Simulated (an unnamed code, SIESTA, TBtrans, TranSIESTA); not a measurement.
# two Pt(111) faces with their outer planes 4.4 Å apart: electron transport, part 2 of 4

Aim: how much does the transmission of two Pt(111) faces with their outer planes 4.4 Å apart hang on the level of theory, and what does each level cost? The current runs along the third cell vector; the first and last atoms are layers of the leads.

SIESTA 5.4.2, TranSIESTA 5.4.2, TBtrans 5.4.2 and the unnamed code; PBE, numerical atomic orbitals (DZP), PseudoDojo norm-conserving files converted to PSML; other levels are named step by step (the session's first sound run).

So far. Step 2 (One principal layer of the lead): SIESTA lists orbital radii in bohr. The longest on the lead's atoms, 6.39 bohr, is 3.38 Å, so two such orbitals overlap up to 6.77 Å; the nearest atoms of layers two apart are 9.31 Å apart. The projectors of the pseudopotentials let the Hamiltonian reach a little farther than the overlap. Step 3 (The junction at zero bias, case PBE, DZP): The open region is not held to a fixed charge; it ends 1.5e-4 electron under neutrality, which is small.

## Step 4: T(E) at 0 V, case PBE, DZP

This step: PBE, numerical atomic orbitals (DZP), PseudoDojo norm-conserving files converted to PSML; open system by non-equilibrium Green functions (TBtrans 5.4.2).

T(E) comes from the Green function of the saved Hamiltonian with both leads attached, energy by energy.

TBT.fdf

```
TS.Voltage 0 eV
%block TBT.k
  18 0 0 0.0
  0 18 0 0.0
  0 0 1 0.0
%endblock TBT.k
%block TBT.Contour.line
  from -1.02 eV to 1.02 eV
  delta 0.04 eV
  method mid-rule
%endblock TBT.Contour.line
TBT.T.Bulk true
TBT.DOS.Gf true
TBT.T.Eig 0
TBT.Elecs.Eta 0.0001 eV
%include DEV.fdf
```

Launch:

```console
OMP_NUM_THREADS=1 mpirun -n 4 tbtrans TBT.fdf > dzp.tbt0.out
```

Numbers of over 12 decimals in the logs are rounded to 6 here.

The program printed:

```text
[set-up: chosen lines alone; mixer, timer, moment and ruler lines and repeats of a warning are left out throughout]
                           *  WELCOME TO TBtrans  *
reinit: Reading from file TBT.fdf
reinit: System Label: DEV
tbt: Number of transport k-points = 164
tbt: Electronic temperature (reference)             =  300.0000 K
tbt: No applied bias
tbt:           >> Electrodes <<
tbt: >> Left
tbt:   Chemical shift                               =    0.000000 eV
tbt:   Electronic temperature                       =  300.000000 K
tbt:   Electrode self-energy imaginary Eta          =  0.1000E-03 eV
tbt: >> Right
tbt:   Chemical shift                               =    0.000000 eV
tbt:   Electronic temperature                       =  300.000000 K
tbt:   Electrode self-energy imaginary Eta          =  0.1000E-03 eV
ts:              >> TBtrans contour <<
 Left principal cell is perfect!
 Right principal cell is perfect!
Region (6): [A]-device
  [ 4 -- 9 ]
  [ 1 -- 3 ]
  [ 4 -- 5 ]
  [ 10 -- 12 ]
  [ 8 -- 9 ]
Region (4): [TRI] device region
tbt: Estimated file size of DEV.TBT.nc: 7.380 MB
[...]
Currents (ensure entire Fermi function window):
Left -> Right, V [V] / I [A]:  0.00000     V /  0.00000     A
Left -> Right, V [V] / P [W]:  0.00000     V /  0.00000     W
```

Numbers from this step:

```yaml
transmission_at_the_fermi_level: 0.1177
open_channels_of_the_lead: 1.717
conductance: 0.1240 G₀
conductance_per_area: 1.41e14 S/m²
```

One spin. Table of transmission by energy, zero at the Fermi level:

```
energy (eV)  transmission
     -1.000         0.226
     -0.920         0.215
     -0.800         0.240
     -0.720         0.157
     -0.600         0.169
     -0.520         0.203
     -0.440         0.186
     -0.360         0.216
     -0.320         0.184
     -0.240         0.175
     -0.160         0.191
     -0.040         0.130
      0.000         0.118
      0.040         0.118
      0.160        0.0969
      0.240        0.0921
      0.320        0.0935
      0.440        0.0950
      0.520        0.0973
      0.600        0.0997
      0.720         0.104
      0.800         0.107
      0.920         0.112
      0.960         0.113
      1.000        0.0989
```

At the mean Fermi level; k in fractions of b1, b2. Transmission by k, the first 40 of 164 rows:

```
      k1         k2    weight         t
 -0.4444  -3.24e-18  0.006173   0.05445
 -0.3889  -3.38e-17  0.006173   0.06608
 -0.3333  -8.64e-18  0.006173    0.1231
 -0.2778  -6.44e-18  0.006173    0.1659
 -0.2222  -1.62e-18  0.006173    0.2111
 -0.1667  -4.32e-18  0.006173    0.2654
 -0.1111  -8.09e-19  0.006173     0.351
-0.05556  -4.04e-19  0.006173    0.5826
       0          0  0.003086  0.004419
     0.5   8.06e-18  0.003086   0.01672
 -0.4444    0.05556  0.006173  0.002979
 -0.3889    0.05556  0.006173    0.1196
 -0.3333    0.05556  0.006173   0.08003
 -0.2778    0.05556  0.006173    0.1632
 -0.2222    0.05556  0.006173      0.22
 -0.1667    0.05556  0.006173    0.1939
 -0.1111    0.05556  0.006173    0.2204
-0.05556    0.05556  0.006173    0.2982
       0    0.05556  0.006173    0.5827
 0.05556    0.05556  0.006173    0.5826
  0.1111    0.05556  0.006173    0.2982
  0.1667    0.05556  0.006173    0.2204
  0.2222    0.05556  0.006173    0.1939
  0.2778    0.05556  0.006173    0.2199
  0.3333    0.05556  0.006173    0.1631
  0.3889    0.05556  0.006173   0.08003
  0.4444    0.05556  0.006173    0.1196
     0.5    0.05556  0.006173  0.002985
 -0.4444     0.1111  0.006173  0.006495
 -0.3889     0.1111  0.006173   0.06572
 -0.3333     0.1111  0.006173    0.1444
 -0.2778     0.1111  0.006173   0.07149
 -0.2222     0.1111  0.006173    0.1192
 -0.1667     0.1111  0.006173    0.1513
 -0.1111     0.1111  0.006173    0.1771
-0.05556     0.1111  0.006173    0.2204
       0     0.1111  0.006173     0.351
 0.05556     0.1111  0.006173    0.2982
  0.1111     0.1111  0.006173     0.351
  0.1667     0.1111  0.006173    0.2204
```

Mulliken DOS an atom, one spin over height of the atomic layer and energy from the Fermi level.

Values in states/eV, 22 rows by 6 columns, each cell a mean:
```
0.32 0.25 0.20 0.20 0.25 0.32
0.18 0.14 0.15 0.15 0.14 0.18
0.13 0.11 0.13 0.13 0.11 0.13
0.11 0.09 0.13 0.13 0.09 0.11
0.11 0.08 0.12 0.12 0.08 0.11
0.09 0.08 0.13 0.13 0.08 0.09
0.20 0.16 0.23 0.23 0.16 0.20
0.49 0.44 0.59 0.59 0.44 0.49
0.70 0.72 0.64 0.64 0.72 0.70
0.78 0.87 0.80 0.80 0.87 0.78
1.16 1.21 0.95 0.95 1.21 1.16
1.33 1.24 1.13 1.13 1.24 1.33
1.27 1.16 1.11 1.11 1.16 1.27
0.98 1.00 1.05 1.05 1.00 0.98
0.67 0.93 0.99 0.99 0.93 0.67
0.66 0.88 1.06 1.06 0.88 0.66
0.63 0.84 1.08 1.08 0.84 0.63
0.48 0.51 0.86 0.86 0.51 0.48
0.44 0.51 0.77 0.77 0.51 0.44
0.67 0.62 1.01 1.01 0.62 0.67
0.65 0.72 0.97 0.97 0.72 0.65
0.71 0.75 0.97 0.97 0.75 0.71
```
Columns: height of the atomic layer (Å) from 8.02 to 21.6 (not evenly spaced); rows upwards: energy from the Fermi level (eV) from -1 to 1.

One spin. Table of open channels of the lead by energy, zero at the Fermi level:

```
energy (eV)  open channels of the lead
     -1.000                       1.68
     -0.920                       1.68
     -0.880                       1.68
     -0.800                       1.57
     -0.720                       1.52
     -0.640                       1.59
     -0.600                       1.64
     -0.520                       1.76
     -0.440                       1.89
     -0.360                       1.76
     -0.320                       1.76
     -0.240                       2.07
     -0.160                       2.11
     -0.120                       1.94
     -0.040                       1.84
      0.000                       1.72
      0.040                       1.75
      0.120                       1.36
      0.160                       1.16
      0.240                       1.05
      0.320                       1.03
      0.360                      0.768
      0.440                      0.583
      0.520                      0.583
      0.600                      0.620
      0.640                      0.620
      0.720                      0.657
      0.800                      0.694
      0.880                      0.694
      0.920                      0.767
      1.000                      0.731
```

One spin; device region. The density of states, device by energy, zero at the Fermi level; read off at these points:

```
energy (eV)  density of states, device (states/eV)
     -1.000                                   4.73
     -0.920                                   5.04
     -0.800                                   4.97
     -0.720                                   3.49
     -0.600                                   3.76
     -0.520                                   4.90
     -0.440                                   5.77
     -0.320                                   5.00
     -0.240                                   6.02
     -0.160                                   7.27
     -0.040                                   7.64
      0.000                                   6.73
      0.040                                   6.87
      0.160                                   4.25
      0.240                                   4.04
      0.320                                   2.99
      0.440                                  0.620
      0.520                                  0.583
      0.600                                  0.631
      0.720                                  0.668
      0.800                                  0.768
      0.920                                   1.04
      1.000                                   1.71
```

The conductance is 0.124 G0. By hand: With G0 = 2e²/h = 77.48 µS, G = 0.124 × 77.48 µS = 9.61 µS, a resistance of 104 kΩ a cell. Per area that is a resistance of 0.00710 Ω µm², or 6.60 fΩ m² once the contact resistance of the lead's 1.758 channels (thermal mean) is taken off.

## Step 5: The same cell by plane waves

This step: PBE, plane waves with PAW; transmission by layers (unnamed code).

Plane waves have no basis tied to the atoms, so this run checks the orbital bases from outside. It uses PAW potentials and a periodic cell whose end atoms stand for the leads. Level: PBE, plane waves with PAW; transmission by layers.

input.yaml

```yaml
crystal:
  lattice:
    - [2.8072139213, 0.0, 0.0]
    - [1.4036069607, 2.4311185697, 0.0]
    - [0.0, 0.0, 29.6128862555]
  atoms:
    - { symbol: Pt, position: [0.0, 0.0, 0.0387007289] }
    - { symbol: Pt, position: [0.333333333, 0.333333333, 0.1161021868] }
    - { symbol: Pt, position: [0.666666667, 0.666666667, 0.1935036447] }
    - { symbol: Pt, position: [0.0, 0.0, 0.2709051026] }
    - { symbol: Pt, position: [0.333333333, 0.333333333, 0.3483065605] }
    - { symbol: Pt, position: [0.666666667, 0.666666667, 0.4257080184] }
    - { symbol: Pt, position: [0.0, 0.0, 0.5742919816] }
    - { symbol: Pt, position: [0.333333333, 0.333333333, 0.6516934395] }
    - { symbol: Pt, position: [0.666666667, 0.666666667, 0.7290948974] }
    - { symbol: Pt, position: [0.0, 0.0, 0.8064963553] }
    - { symbol: Pt, position: [0.333333333, 0.333333333, 0.8838978132] }
    - { symbol: Pt, position: [0.666666667, 0.666666667, 0.9612992711] }
kpoints:
  mp_grid: { grid: [10, 10, 1] }
hamiltonian:
  xc: pbe
scf:
  occupations: { method: fermi_dirac, width: 0.05 }
output:
  transmission: { leads: [[0, 3]], e_range: [-1.0, 1.0], de: 0.04, kmesh: [18, 18] }
  write_potential: true
  write_density: true
  volumetric_format: npy
```

Launch:

```console
dft run input.yaml --threads 4 --pin off --max-ram 7168MiB --backend cpu --events-out ev --progress --plain --runs-dir out
```

The program printed:

```text
Engine: dft, aarch64-unknown-linux-gnu
Pseudopotentials: kind: paw
Pseudopotential: Pt, paw, valence charge 18, recommended cutoff 420 eV (normal), Pt.paw
Functional definition: PBE
  parameter kappa = 0.804
  parameter beta = 0.066725
  exchange = pbe_x(kappa = kappa, mu = beta*pi^2/3)
  correlation = pbe_c(beta = beta)
Crystal: 12 atoms, lattice volume = 202.098 Å³
Basis set: ecut = 420 eV, 3975 PW (Γ)
Bands: 130, of which v1, the nominal top of the filled ones, is band 108 counted from 1 (107 counted from 0)
Symmetry: 12 space group operations
Space group: P-3m1 (ITA 164), of the structure as read, at distance tolerance 5.9e-5 Å
k-points: 14 of 100
Non-local potential: Pt, projectors of the file, l = 0: 3, l = 1: 2, l = 2: 2, l = 3: 1
PAW form: soft (Blöchl's): semilocal exchange-correlation on the pseudo side does not see the compensation charge
PAW one-centre angular grid: Pt, 590 points (default); XC on 64 Gauss nodes
Initial density: superposition of atomic densities (neutral atoms: chi_scale 0, normalization atom), corrected by the library's trained network
Initial wavefunctions: pseudopotential atomic-orbital guess
Functional: x = pbe(κ = 0.804, μ = 0.219515), c = pbe(β = 0.066725)
SCF iter   1: F=—  HF=-150275.084093 eV  |F-HF|=—  |Δ(HF+E_count)|=         —  Δρ=1.95e-2  dr2=3.86e1  ethr=1.77e-3  ⟨swp⟩=6.0  Hψ=6000  notcnv=0  defer=66
preconditioner: auto → LDOS  [metal: Δε(μ)=0.006 eV  Ē_g=8.321 eV  σ=0.050 eV  W_gap=0.03  n_scr=80 (ndim 8)  ℏωp=28.6 eV  f_vac=0.051  D(μ)=22.65/eV (n_scr^D=282)  β→1.0]
SCF iter   2: F=—  HF=-150274.978873 eV  |F-HF|=—  |Δ(HF+E_count)|=   1.05e-1  Δρ=5.06e-3  dr2=2.04e-1  ethr=1.77e-3  ⟨swp⟩=1.0  Hψ=2100  notcnv=0  defer=73
SCF iter   3: F=—  HF=-150274.976317 eV  |F-HF|=—  |Δ(HF+E_count)|=   2.56e-3  Δρ=3.21e-3  dr2=4.48e-2  ethr=9.46e-5  ⟨swp⟩=2.0  Hψ=2561  notcnv=0  defer=137
SCF iter   4: F=—  HF=-150274.969630 eV  |F-HF|=—  |Δ(HF+E_count)|=   6.69e-3  Δρ=7.94e-4  dr2=1.01e-2  ethr=2.07e-5  ⟨swp⟩=2.0  Hψ=2675  notcnv=0  defer=137
SCF iter   5: F=—  HF=-150274.969370 eV  |F-HF|=—  |Δ(HF+E_count)|=   2.60e-4  Δρ=4.66e-4  dr2=2.03e-3  ethr=4.66e-6  ⟨swp⟩=1.8  Hψ=1757  notcnv=0  defer=137
SCF iter   6: F=—  HF=-150274.969310 eV  |F-HF|=—  |Δ(HF+E_count)|=   5.99e-5  Δρ=1.83e-4  dr2=1.73e-4  ethr=9.39e-7  ⟨swp⟩=1.5  Hψ=1701  notcnv=0  defer=137
SCF iter   7: F=—  HF=-150274.969311 eV  |F-HF|=—  |Δ(HF+E_count)|=   6.83e-7  Δρ=9.33e-5  dr2=6.41e-5  ethr=8.02e-8  ⟨swp⟩=1.9  Hψ=2205  notcnv=0  defer=137
SCF iter   8: F=—  HF=-150274.969136 eV  |F-HF|=—  |Δ(HF+E_count)|=   1.75e-4  Δρ=3.14e-5  dr2=7.32e-6  ethr=2.97e-8  ⟨swp⟩=1.5  Hψ=1794  notcnv=0  defer=127
SCF iter   9: F=—  HF=-150274.969136 eV  |F-HF|=—  |Δ(HF+E_count)|=   4.79e-7  Δρ=1.21e-5  dr2=6.96e-7  ethr=3.39e-9  ⟨swp⟩=2.0  Hψ=1997  notcnv=0  defer=127
SCF iter  10: F=-150274.969135 eV  HF=-150274.969136 eV  |F-HF|=8.75e-8  |Δ(HF+E_count)|=   2.02e-8  Δρ=4.52e-6  dr2=9.94e-8  ethr=4.63e-11  ⟨swp⟩=10.5  Hψ=5623  notcnv=0
SCF 1 converged in 10 iterations: F = -150274.969135 eV  dr2 = 9.94e-8
  greatest PAW one-centre occupation: 1.000 electrons in one spin orbital (limit 2), on the Pt atom at site 8 (counted from 0), in its partial waves of l = 0
transmission: 197 of 1961 steps passed
transmission: 393 of 1961 steps passed
[...]
transmission: 1961 of 1961 steps passed
SCF converged after 10 iterations
Free energy (F): -150274.969135 eV
Harris-Foulkes:  -150274.969136 eV  (|F-HF|=8.75e-8)
Internal energy: -150274.781658 eV  (E = F + TS)
E sigma→0 (E₀):  -150274.875397 eV
Entropy (-TS):   -0.187478 eV (-15.623 meV/atom)
Fermi energy:    20.274342 eV
--- Per-component energies (eV) ---
  E_band       = -2159.873865
  E_kinetic    = 7640.335764
  E_local      = -34588.937443  (includes V_loc(G=0)·N_el)
  E_nonlocal   = 2399.218257
  E_hartree    = 14738.275404
  E_xc         = -3136.094323
  E_vxc        = -3626.839882  (∫ρ·V_xc dr)
  E_paw        = -113447.172513  (= ΣΔE_a)
  E_vpaw       = -3460.195093  (= ΣTr[D̂ρ^β])
  E_aug_tail   = 0.002428  (compensation charges beyond the density's cutoff)
  E_ewald      = -23880.409233
  E_smearing   = -0.187478  (= −TS)
  E_closure    = 0.000000  (closes the sum)
  Σ components = -150274.969135   (vs F -150274.969135, Δ=0.00e0)
--- Band table (eV; the first three rows and the last of 14) ---
  k-point 0: bands = [... 104 lower, 18.9825, 18.9825, 19.2195, 19.2195, 19.2280, 19.5043, 19.5043, 19.7935, ... 18 higher]
  k-point 1: bands = [... 104 lower, 18.9036, 18.9332, 19.0395, 19.1581, 19.2510, 19.5252, 19.5751, 19.6957, ... 18 higher]
  k-point 2: bands = [... 104 lower, 18.9993, 19.0102, 19.1502, 19.3180, 19.4129, 19.5598, 19.8439, 20.0822, ... 18 higher]
  k-point 13: bands = [... 104 lower, 20.1317, 20.1426, 20.2736, 20.3828, 23.5280, 23.6890, 23.9486, 24.3552, ... 18 higher]
--- Transmission ---
  basis      : 61 plane waves across, 53 finite elements along
  points     : 37, standing for a mesh of 18 x 18
  energies   : 51 from -1.000000 to 1.000000 eV about the Fermi level, 0.040000 eV apart; the leads are filled to 0.000000 eV, and channels, transmission and decay are at 0.000000 eV
  crystal 0  : Pt3, at the sites [0, 3], period 6.8762 Å, over 27.50 Å; its Hamiltonian steps by up to 1172.4 meV: too much for a lead, lay more layers or, if its atoms are ordered, name the step of that order
    offset         : up to 0.0000 Å between an atom of the period and one for which it stands
    channels       : 1.793210e0 a spin
    conductance    : none, the energies end too early or step too widely for 300 K: set another output.transmission.e_range or a lower de, or, where they end at an eighth of basis.ecutwfc, a higher one
    slowest decay  : 0.1680 /Å at (-0.3333, 0.3333)
  junction   : crystal 0 to crystal 0, 0.70 to 23.43 Å
    transmission   : 1.158130e-1 a spin
    conductance    : none, the energies end too early or step too widely for 300 K: set another output.transmission.e_range or a lower de, or, where they end at an eighth of basis.ecutwfc, a higher one
```

Elapsed: 58 s, on 4 threads; peak memory 0.84 GiB.

This step gave:

```yaml
free_energy: -150274.9691 eV
transmission_at_the_fermi_level: 0.1158
```

One spin. Table of transmission by energy, zero at the Fermi level:

```
energy (eV)  transmission
     -1.000         0.233
     -0.920         0.244
     -0.800         0.246
     -0.720         0.159
     -0.600         0.186
     -0.520         0.211
     -0.440         0.211
     -0.320         0.210
     -0.240         0.177
     -0.160         0.167
     -0.040         0.122
      0.000         0.116
      0.040         0.117
      0.160        0.0984
      0.240        0.0931
      0.320        0.0942
      0.440        0.0967
      0.520        0.0987
      0.600         0.102
      0.720         0.106
      0.800         0.110
      0.880         0.114
      0.920        0.0952
      1.000        0.0980
```

One spin. Table of open channels of the lead by energy, zero at the Fermi level:

```
energy (eV)  open channels of the lead
     -1.000                       1.80
     -0.920                       1.65
     -0.800                       1.52
     -0.720                       1.52
     -0.600                       1.69
     -0.520                       1.76
     -0.440                       1.85
     -0.320                       1.80
     -0.240                       2.06
     -0.160                       1.95
     -0.040                       1.84
      0.000                       1.79
      0.040                       1.75
      0.160                       1.19
      0.240                       1.05
      0.320                       1.01
      0.440                       0.75
      0.520                      0.620
      0.600                      0.620
      0.720                      0.657
      0.800                      0.694
      0.920                      0.806
      1.000                      0.713
```

The transmission at the Fermi level is 0.116.

At the Fermi level the transmission is 0.116.

(Continued in part 3 of 4.)

[Logs are printed without paths, hosts, clocks, repeated set-up lines and the standing remarks that a program may print on its own settings, such as how far it seeks lower states.]

[Hosts, paths, dates, database ids (printed as entryN), source tags and the programs' standing remarks are cut or masked in the printed files.]

[The hand estimate by Mott's formula is printed only where it lies within 25 % of the full integral.]
